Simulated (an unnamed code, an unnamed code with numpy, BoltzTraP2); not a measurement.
# Rb3SCl (invented, antiperovskite type): Seebeck coefficient, 900 K against p-type doping, fitted and tested on a withheld row

System: Rb3SCl (invented, antiperovskite type), 1 Cl, 1 S and 3 Rb in the cell, space group Pm-3m. Cell as run: a = 6.295, b = 6.295, c = 6.295 Å, angles 90.0, 90.0, 90.0°, 5 atoms. From the study “Band extrema and thermoelectric coefficients of Rb3SCl (invented, antiperovskite type)”.

Method: DFT PBE, scalar-relativistic, plane waves, PAW (unnamed code). Settings shared by all rows: cutoff 420 eV. The valence top is 3-fold degenerate, so holes have several branches whose masses depend on direction. Spin–orbit coupling, left out here, would split a branch off, which lowers the hole density of states and the p-type Seebeck coefficient. Semilocal functionals usually give gaps that are too small, and light masses that are too light along with them. Spin–orbit coupling is left out, which can shift and split bands of the heavier elements. The structure was built on a prototype and is not known to exist; its stability against other structures was not tested.

Boltzmann transport in rigid bands with a constant relaxation time, without phonon drag. Mean of the diagonal.

Computed values, one withheld:

```
p-type doping (cm⁻³)  Seebeck coefficient, 900 K (μV/K)
            1.000e17                              637.4
            1.000e18                              819.2
            3.000e18                              729.4
            1.000e19                              626.3
            3.000e19                                  ?
            1.000e20                              427.9
            3.000e20                              333.1
            1.000e21                              228.7
```

**Question.** Choose a law, fit it, and give the withheld Seebeck coefficient, 900 K (p-type doping = 3.000e19 cm⁻³).

**Law.** For a non-degenerate semiconductor the Seebeck coefficient moves by (k/e) ln 10 = 198 μV/K for each decade of carriers, a straight line in log10 n. Only rows with |S| over 200 μV/K (a picked bound, near the onset of degeneracy) and past any maximum of |S| are used. In symbols, S = c0 + c1 log10 n, with Seebeck coefficient, 900 K in μV/K.

**Fit.** Least squares on 5 rows: the means are 19.7908 for log10 n and 469.08 for the value; the sums about the means are Sxx = 4.32823 and Sxy = -858.93. So c1 = Sxy/Sxx = -198.448 and c0 = 469.08 − c1 × 19.7908 = 4396.53.

```
p-type doping (cm⁻³)  log10 n  computed     fit  computed − fit
            3.000e18   18.477     729.4  729.81           -0.41
            1.000e19       19     626.3  626.02            0.28
            1.000e20       20     427.9  427.57            0.33
            3.000e20   20.477     333.1  332.91            0.19
            1.000e21       21     228.7  229.12           -0.42
```

The slope is -198 μV/K a decade, 100 % of the non-degenerate 198.

**Prediction.** At p-type doping = 3.000e19 cm⁻³, log10 n = 19.477, so the law predicts 531.36 μV/K. The computed value is 531.6 μV/K, 0.24 above the prediction (under 0.1 % of it). The row lies between fitted rows, so this is an interpolation. The miss is smaller than the rms residual of the fit, 0.34.

Wall times in the study that this comes from, which may hold more runs than are used here (unnamed code, PBE, Rb3SCl, 5 atoms, k-mesh 4×4×4, cutoff 420 eV), all on 4 threads of Arm Neoverse V2, shared host:

| run | dense mesh | runs | wall time |
| --- | --- | --- | --- |
| SCF | – | 1 | 1.1 s |
| cell relaxation | – | 3 | 2.3 to 5.5 s each |
| SCF, dense-mesh levels and bands, from a saved state | 8×8×8 | 1 | 5.8 s |
| SCF and states at listed k-points, from a saved state | – | 1 | 9.9 s |

[Launcher and loader lines and one remark on files are left out of these logs.]

[Logs are printed without paths, hosts, clocks, repeated set-up lines and the standing remarks that a program may print on its own settings, such as how far it seeks lower states.]

[Hosts, paths, dates, database ids (printed as entryN), source tags and the programs' standing remarks are cut or masked in the printed files.]
